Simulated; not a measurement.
# Effective band structure of Mg3MnBr8 (Mg on 75 % of the Mn sites, one arrangement), part 2 of 2

Wanted: the spectral function A(k,E) of Mg3MnBr8 (Mg on 75 % of the Mn sites, one arrangement) along the parent's path.

DFT, PBEsol, plane-wave PAW, default files, scalar-relativistic.

So far: Starting point; Relaxation; Unfolding onto the small cell.

The structure was built from a prototype and need not be the compound's stable phase.

## Step 3: Unfolding onto the small cell (continued)

The intensity has structure finer than the step of the table below, so its rows give means over 0.5 eV, whole bins alone (the curve runs from -16.9 to 1.39 eV). Peaks (eV: height): Br K-beta valence -2.51: 100.0; Br K-beta valence, E along x -2.61: 99.9; Br K-beta valence, E along y -2.61: 99.9; Br K-beta valence, E along z -2.31: 101; Br L3-N1 -14.51: 99.9.

Shapes are the site's partial DOS without matrix elements, which overweights lines from ligand s bands. The intensity by emission energy less the core level's binding energy, zero at the valence-band maximum; means over each step; values in % of the unpolarised maximum:

| emission energy less the core level's binding energy (eV) | Br K-beta valence | Br K-beta valence, E along x | Br K-beta valence, E along y | Br K-beta valence, E along z | Br L3-N1 | Mg L2,3 | Mn L-alpha |
| --- | --- | --- | --- | --- | --- | --- | --- |
| -16.5 | 1.36 | 1.33 | 1.33 | 1.41 | 9.23 | 0.00323 | 0.111 |
| -16.0 | 1.50 | 1.46 | 1.46 | 1.58 | 16.5 | 0.0734 | 0.147 |
| -15.5 | 1.67 | 1.61 | 1.61 | 1.79 | 34.4 | 8.08 | 0.261 |
| -15.0 | 1.86 | 1.77 | 1.77 | 2.02 | 70.2 | 49.0 | 0.971 |
| -14.5 | 2.02 | 1.93 | 1.93 | 2.19 | 96.1 | 34.3 | 2.84 |
| -14.0 | 2.14 | 2.07 | 2.07 | 2.28 | 67.7 | 3.50 | 1.60 |
| -13.5 | 2.26 | 2.21 | 2.21 | 2.35 | 31.3 | 0.0336 | 0.385 |
| -13.0 | 2.42 | 2.39 | 2.39 | 2.47 | 15.2 | 0.00278 | 0.217 |
| -12.5 | 2.63 | 2.62 | 2.62 | 2.65 | 8.67 | 0.00173 | 0.188 |
| -12.0 | 2.90 | 2.90 | 2.90 | 2.90 | 5.59 | 0.00125 | 0.186 |
| -11.5 | 3.23 | 3.24 | 3.24 | 3.21 | 3.90 | 1.0e-3 | 0.195 |
| -11.0 | 3.64 | 3.66 | 3.66 | 3.60 | 2.88 | 8.7e-4 | 0.212 |
| -10.5 | 4.13 | 4.16 | 4.16 | 4.07 | 2.21 | 8.1e-4 | 0.235 |
| -10.0 | 4.74 | 4.79 | 4.79 | 4.66 | 1.76 | 8.0e-4 | 0.265 |
| -9.5 | 5.51 | 5.57 | 5.57 | 5.40 | 1.44 | 8.4e-4 | 0.303 |
| -9.0 | 6.49 | 6.56 | 6.56 | 6.34 | 1.20 | 9.3e-4 | 0.352 |
| -8.5 | 7.75 | 7.85 | 7.85 | 7.55 | 1.03 | 0.00109 | 0.415 |
| -8.0 | 9.43 | 9.57 | 9.57 | 9.16 | 0.900 | 0.00134 | 0.500 |
| -7.5 | 11.7 | 11.9 | 11.9 | 11.4 | 0.808 | 0.00176 | 0.617 |
| -7.0 | 15.0 | 15.3 | 15.3 | 14.4 | 0.752 | 0.00250 | 0.788 |
| -6.5 | 19.8 | 20.2 | 20.2 | 19.0 | 0.741 | 0.00399 | 1.06 |
| -6.0 | 27.0 | 27.6 | 27.6 | 25.7 | 0.811 | 0.0124 | 1.55 |
| -5.5 | 37.5 | 38.4 | 38.4 | 35.7 | 1.07 | 1.99 | 2.93 |
| -5.0 | 51.4 | 52.5 | 52.5 | 49.1 | 1.73 | 40.6 | 8.35 |
| -4.5 | 66.2 | 67.5 | 67.5 | 63.4 | 2.42 | 88.5 | 19.0 |
| -4.0 | 78.6 | 80.2 | 80.2 | 75.4 | 2.18 | 29.8 | 35.9 |
| -3.5 | 88.5 | 90.1 | 90.1 | 85.2 | 1.50 | 6.22 | 58.9 |
| -3.0 | 96.3 | 97.4 | 97.4 | 94.2 | 1.11 | 7.06 | 57.3 |
| -2.5 | 99.6 | 99.2 | 99.2 | 100 | 0.908 | 4.92 | 69.0 |
| -2.0 | 94.3 | 92.3 | 92.3 | 98.3 | 0.734 | 3.57 | 88.7 |
| -1.5 | 79.7 | 76.8 | 76.8 | 85.5 | 0.553 | 1.53 | 87.5 |
| -1.0 | 60.9 | 58.3 | 58.3 | 66.2 | 0.431 | 0.182 | 36.2 |
| -0.5 | 44.5 | 42.7 | 42.7 | 48.3 | 0.389 | 0.0527 | 38.9 |
| 0.0 | 32.5 | 31.3 | 31.3 | 34.9 | 0.341 | 0.0639 | 39.6 |
| 0.5 | 24.0 | 23.2 | 23.2 | 25.5 | 0.266 | 0.00595 | 11.2 |
| 1.0 | 18.0 | 17.4 | 17.4 | 19.0 | 0.215 | 6.2e-4 | 3.32 |

Window up to 7.1 eV. Shell moments, by row:

| element | shell | occupied states an atom | centre of occupied part (eV) | rms width of occupied part (eV) | centre up to the window's top (eV) | rms width up to the window's top (eV) |
| --- | --- | --- | --- | --- | --- | --- |
| Br | 4s | 1.932 | -14.22 | 1.791 | -13.66 | 3.679 |
| Br | 4p | 5.624 | -2.85 | 1.208 | -2.479 | 2.021 |
| Mg | 3s | 0.5998 | -7.887 | 5.009 | 0.5313 | 6.648 |
| Mg | 3p* | 0.181 | -2.906 | 1.012 | 5.651 | 1.988 |
| Mn | 4s | 0.5761 | -7.925 | 4.987 | 0.7779 | 6.794 |
| Mn | 4p* | 0.1932 | -3.027 | 1.498 | 5.622 | 2.074 |
| Mn | 3d | 5.417 | -2.266 | 1.731 | -0.1524 | 2.694 |

Broadened DOS, unweighted empty DOS against E, zero at the valence-band maximum; read off at these points:

E (eV), broadened DOS, unweighted empty DOS (states/eV/cell) and a bar:
```
    -0.96       0.00 
    -0.76       0.00 
    -0.56       0.00 
    -0.36       0.00 
    -0.16       0.00 
     0.04       0.00 
     0.24       0.00 
     0.44       0.00 
     0.64       0.00 
     0.84       0.00 
     1.04       0.00 
     1.24       0.01 
     1.44       0.16 #
     1.64       1.03 ####
     1.84       3.29 ###########
     2.04       5.09 #################
     2.24       3.95 ##############
     2.44       2.15 #######
     2.64       2.42 ########
     2.84       3.25 ###########
     3.04       2.54 #########
     3.24       1.08 ####
     3.44       0.44 #
     3.64       0.67 ##
     3.84       1.29 ####
     4.04       2.18 #######
     4.24       3.74 #############
     4.44       5.85 ####################
     4.64       7.31 #########################
     4.84       7.77 ###########################
     4.94       7.80 ###########################
     5.04       7.69 ##########################
     5.24       7.06 ########################
     5.44       6.57 #######################
     5.64       6.75 #######################
     5.84       7.11 ########################
     6.04       7.35 #########################
     6.24       7.81 ###########################
     6.44       8.73 ##############################
```

Spin density in the ac plane of the conventional cell at fractional y = 0.000, with atoms of Br and Mg and Mn within 0.2 Å of it.

Ten even steps from '0' (0.0 e/Å³) to '9' (7.7 e/Å³), each cell a mean:
```
00000000000000000000000000000000000
00000000000000000000000000000000000
00000000000000000000000000000000000
00000000000000000000000000000000000
00000000000000000000000000000000000
00000000000000000000000000000000000
00000000000000000000000000000000000
00000000000000000000000000000000000
00000000000000000000000000000000000
01100000000000000000000000000000000
44100000000000000000000000000000001
94000000000000000000000000000000015
51000000000000000000000000000000037
10000000000000000000000000000000022
00000000000000000000000000000000000
00000000000000000000000000000000000
00000000000000000000000000000000000
00000000000000000000000000000000000
00000000000000000000000000000000000
00000000000000000000000000000000000
00000000000000000000000000000000000
00000000000000000000000000000000000
00000000000000000000000000000000000
00000000000000000000000000000000000
```
Columns run along a (12.5 Å), rows up along c (9.1 Å), edges of the conventional cell, whose origin can differ from the input's. Atoms in or near the plane, at fractional coordinates: Br at (0.55, 0.83), Br at (0.05, 0.83), Br at (0.45, 0.17), Br at (0.95, 0.17), Mg at (0.50, 0.50), Mn at (0.00, 0.50).

Valence density in the ac plane of the conventional cell at fractional y = 0.000, with atoms of Br and Mg and Mn within 0.2 Å of it. It is the smooth field of the valence electrons, not physical close to the nuclei.

Ten steps, logarithmic in the rise over the least value, from '0' (0 e/Å³) to '9' (24 e/Å³), each cell a mean:
```
01222211000111000001232210001110000
12333210000000000123333210000000000
33333210000000001233333100000000001
32133100000000002331232100000000012
32332000000000013322321000000000123
33321000000000123333210000000000133
33210000000000123332100000000000133
21110000000000122221000000000000122
12221000000000011111000000000000111
45531000000000000134200000000000012
88620000000000001686200000000000025
98410000000000016995100000000000158
85100000000000048961000000000001379
52000000000000146510000000000001477
11100000000000122111000000000001343
12110000000000001111100000000001111
33210000000000012232100000000000122
33210000000000123333100000000001233
33200000000001233332100000000012332
32100000000012321332000000000013312
31000000000123323320000000000123223
10000000000123333210000000001233333
00000000001123332000000000001233321
00011110001122210000111110001222110
```
Columns run along a (12.5 Å), rows up along c (9.1 Å), edges of the conventional cell, whose origin can differ from the input's. Atoms in or near the plane, at fractional coordinates: Br at (0.55, 0.83), Br at (0.05, 0.83), Br at (0.45, 0.17), Br at (0.95, 0.17), Mg at (0.50, 0.50), Mn at (0.00, 0.50).

ELF of down spins in the ac plane of the conventional cell at fractional y = 0.000, with atoms of Br and Mg and Mn within 0.2 Å of it. It is the smooth field of the valence electrons, not physical close to the nuclei.

Ten even steps from '0' (0.00) to '9' (0.90), each cell a mean:
```
37899974114676520158999862125666410
89878973112332102699789851012321004
96238862000000026984259741000000048
60048730000000169930178510000000389
20388410000000489501686200000002798
46885100000002799647973000000005897
99851000000004899999731000000027999
97310000000015899986200000000037899
42100000000025678631000000000036787
36510000000012443123100000000023442
99610000000000111344100000000001115
99400000000000003333000000000000049
95000000000000034331000000000000289
41221000000000034311221000000000488
35653100000000011146642000000000232
89875200000000014788863000000000025
99985100000001369999972000000001489
79983000000013798789961000000015898
59961000000026872289830000000148841
79830000000268610399510000001478301
98400000001588302896200000002686015
84000111002798458962001111015896479
30024443114799898610134542126899997
01578874115789874103678763136899862
```
Columns run along a (12.5 Å), rows up along c (9.1 Å), edges of the conventional cell, whose origin can differ from the input's. Atoms in or near the plane, at fractional coordinates: Br at (0.55, 0.83), Br at (0.05, 0.83), Br at (0.45, 0.17), Br at (0.95, 0.17), Mg at (0.50, 0.50), Mn at (0.00, 0.50).

Recipe: projected DOS times atomic cross section and asymmetry factor (unpolarised light, 54.7° from the beam), occupied states only, Fermi edge at 300 K, a Lorentzian width of 0.05 eV growing by 0 eV per eV of binding energy, and a resolution of 0.35 eV. Curves are cut 10 eV under the photon energy, above any shell that the free atom's threshold puts out of reach, or at the lower edge of the window: 11.2 eV at 21.2 eV, 16.9 eV at 40.8 eV, 16.9 eV at 100 eV, 16.9 eV at 1486.7 eV and 16.9 eV at 5414.7 eV. A star in tables and legends marks shells that hold the states left over by the projection (1.1 % of the filled ones), a stand-in for orbitals that the files don't project on. Matrix elements of the solid and inelastic losses aren't modelled, nor non-dipole terms, which matter above 3 keV.

Share of each shell in the spectrum's area (%), by photon energy:

| shell | 21.2 eV | 40.8 eV | 100 eV | 1486.7 eV | 5414.7 eV |
| --- | --- | --- | --- | --- | --- |
| Br 4s | 0.0 | 4.9 | 17.2 | 32.0 | 49.9 |
| Br 4p | 95.7 | 47.5 | 22.2 | 64.6 | 49.0 |
| Mn 3d | 4.2 | 46.4 | 59.4 | 2.5 | 0.3 |

Cross sections used, in Mb an electron:

| shell | 21.2 eV | 40.8 eV | 100 eV | 1486.7 eV | 5414.7 eV |
| --- | --- | --- | --- | --- | --- |
| Br 4s | - | 0.062 | 0.072 | 0.0013 | 9.5e-5 |
| Br 4p | 3.2 | 0.20 | 0.032 | 8.7e-4 | 3.2e-5 |
| Mn 3d | 1.2 | 1.7 | 0.71 | 2.8e-4 | 1.6e-6 |

The largest force component on a free atom is 0.013 eV/Å, so the atoms are at rest for these settings too.

## Step 4: Other settings

This step: DFT, PBEsol, plane-wave PAW, default files, scalar-relativistic; changed: basis.ecutwfc = "22.0 Ry", scf.occupations.method = "cold", scf.occupations.width = 0.1.

Other settings are tried.

Input file input.yaml:

```yaml
crystal:
  lattice:
    - [-3.81125, 0.0, 6.25125]
    - [-3.81125, 0.0, -6.25125]
    - [3.81125, -6.6012786403, 0.0]
  atoms:
    - { symbol: Br, position: [0.548129451, 0.7877195205, 0.3339652521] }
    - { symbol: Br, position: [0.5467376265, 0.7865892008, 0.8333268273] }
    - { symbol: Br, position: [0.0462457317, 0.2858358011, 0.3339652521] }
    - { symbol: Br, position: [0.0461963694, 0.2858951596, 0.832091529] }
    - { symbol: Br, position: [0.4532623735, 0.2134107992, 0.1666731727] }
    - { symbol: Br, position: [0.451870549, 0.2122804795, 0.6660347479] }
    - { symbol: Br, position: [0.9538036306, 0.7141048404, 0.167908471] }
    - { symbol: Br, position: [0.9537542683, 0.7141641989, 0.6660347479] }
    - { symbol: Mg, position: [0.5, 0.5, 0.5] }
    - { symbol: Mg, position: [0.5, 0.5, 0.0] }
    - { symbol: Mn, position: [0.0, 0.0, 0.5], spin: 4.0 }
    - { symbol: Mg, position: [0.0, 0.0, 0.0] }
magnetization:
  spin_polarized: true
kpoints:
  mp_grid: { grid: [4, 4, 4] }
scf:
  occupations: { method: cold, width: 0.1 }
  n_extra_bands: 17
hamiltonian:
  xc: pbesol
  pseudopotentials: { kind: paw }
output:
  forces: true
  stress: true
  eigenstates:
    kpoints:
      - [0.0, 0.0, 0.0]
      - [-0.125, -0.125, 0.0]
      - [-0.25, -0.25, 0.0]
      - [-0.375, -0.375, 0.0]
      - [-0.5, -0.5, 0.0]
      - [-0.4166665, -0.4166665, -0.333333]
      # [... 8 more points ...]
      - [0.0833335, 0.0833335, -0.333333]
      - [0.166667, 0.166667, 0.333334]
    e_range: [-9.0, 7.0]
    unfold: { supercell_matrix: [[-1, 0, 1], [-1, 0, -1], [0, -2, 0]] }
basis:
  ecutwfc: "22.0 Ry"
```

On the command line:

```console
$ dft run input.yaml --threads 8 --pin off --max-ram 12288MiB --backend cpu --events-out ev --progress --plain --runs-dir out
```

Run time: 8.7 s. Hardware: 8 threads of AMD EPYC 7B13 (Zen 3), shared host; peak memory 1.2 GiB.

Residual by cycle:

cycle, log10 residual and a bar from the least value:
```
        1        1.7 ##############################
        2        1.0 ############################
        3        0.4 ##########################
        4       -0.9 ######################
        5       -1.4 #####################
        6       -2.7 #################
        7       -4.0 #############
        8       -5.1 #########
        9       -5.2 #########
       10       -4.9 ##########
       11       -6.3 #####
       12       -8.1
```

The run finished with changed settings (basis.ecutwfc = "22.0 Ry", scf.occupations.method = "cold" and scf.occupations.width = 0.1); it serves as a test.

Side by side:

| quantity | this run | sound run | difference |
| --- | --- | --- | --- |
| free energy (eV) | -31511.94 | -31512.33 | 0.389 |
| energy at zero smearing (eV) | -31511.94 | -31512.33 | 0.389 |
| Fermi energy (eV) | 5.3033 | 5.2389 | 0.0644 |
| absolute magnetization (μB) | 5.0132 | 5.0138 | -5.6e-4 |
| pressure (GPa) | 0.29429 | 0.27390 | 0.0204 |
| gap on the k-mesh (eV) | 1.9376 | 1.9334 | 0.00420 |

One result that differs is the pressure, 0.294 GPa against 0.274 GPa.

## Step 5: What came out

```
least gap of the main run, on its meshes and path                                                       : 1.93 eV
valence top among the solved points                                                                     : -0.01 eV, weight 0.29 at (0.00, 0.00, 0.50) of the small cell's zone
conduction bottom among the solved points                                                               : 1.93 eV, weight 0.28 at (0.50, 0.00, 0.00) of the small cell's zone
weight of the stored levels near the edges (6 eV each way at most) held by levels of under half a state : 40 %, in 24.3 levels a point
strongest listed peak within 13 eV of the zero, at 1486.7 eV                                            : 1.9 eV binding, mostly Br 4p
strongest listed peak within 13 eV of the zero, at 21.2 eV                                              : 1.9 eV binding, mostly Br 4p
Mn 3d centre of the filled part                                                                         : -2.27 eV (5.4 states an atom)
```

What this shows: In Mg3MnBr8 (Mg on 75 % of the Mn sites, one arrangement), 38 % of the unfolded weight of the stored levels near the edges (6 eV each way at most) lies in levels of weight 0.8 or more, which follow one band of the small cell, and 40 % in levels under 0.5 (counting the strongest levels, 40 or so a point); close or degenerate levels can share a band's weight without a visible splitting, and the cell has a gap of 1.93 eV. At 21.2 eV the valence spectrum has its highest listed peaks within 10.8 eV at 1.9 eV (Br 4p) and 4.2 eV (Br 4p). At 1486.7 eV the valence spectrum has its highest listed peaks within 13 eV at 1.9 eV (Br 4p) and 4.3 eV (Br 4p), and the deeper Br 4s line at 14.4 eV is higher still. The shell named is the one with most of the intensity, cross sections included, not always the one with most states there. In the main run, from 1486.7 eV towards hard X-rays the Br 4s share grows by 18 points, as its cross section falls more slowly with photon energy than those of the shells it gains on. The state is magnetic, reached from one typed start; no other magnetic start was tried. The spectra rest on a 4×4×4 mesh, so closely spaced maxima can be ripples of the mesh. The metal moments are parallel here, while many such compounds order antiferromagnetically, which changes gaps and band edges. Semilocal Kohn–Sham gaps are too small. Point labels of the unfolded spectra are those of the small cell's ideal zone; band tables of other cells use their own zones, and a strained cell shifts the points a little. One cell of 12 atoms and one direction of each star were sampled; over many such cells the split levels would merge into broadened bands.

[Logs are printed without paths, hosts, clocks, repeated set-up lines and the standing remarks that a program may print on its own settings, such as how far it seeks lower states.]

[Hosts, paths, dates, database ids (printed as entryN), source tags and the programs' standing remarks are cut or masked in the printed files.]

[Maps of the electrostatic potential energy from the program leave out the sawtooth potential of an applied field or a dipole correction, so their vacuum need not be flat; work functions include it.]
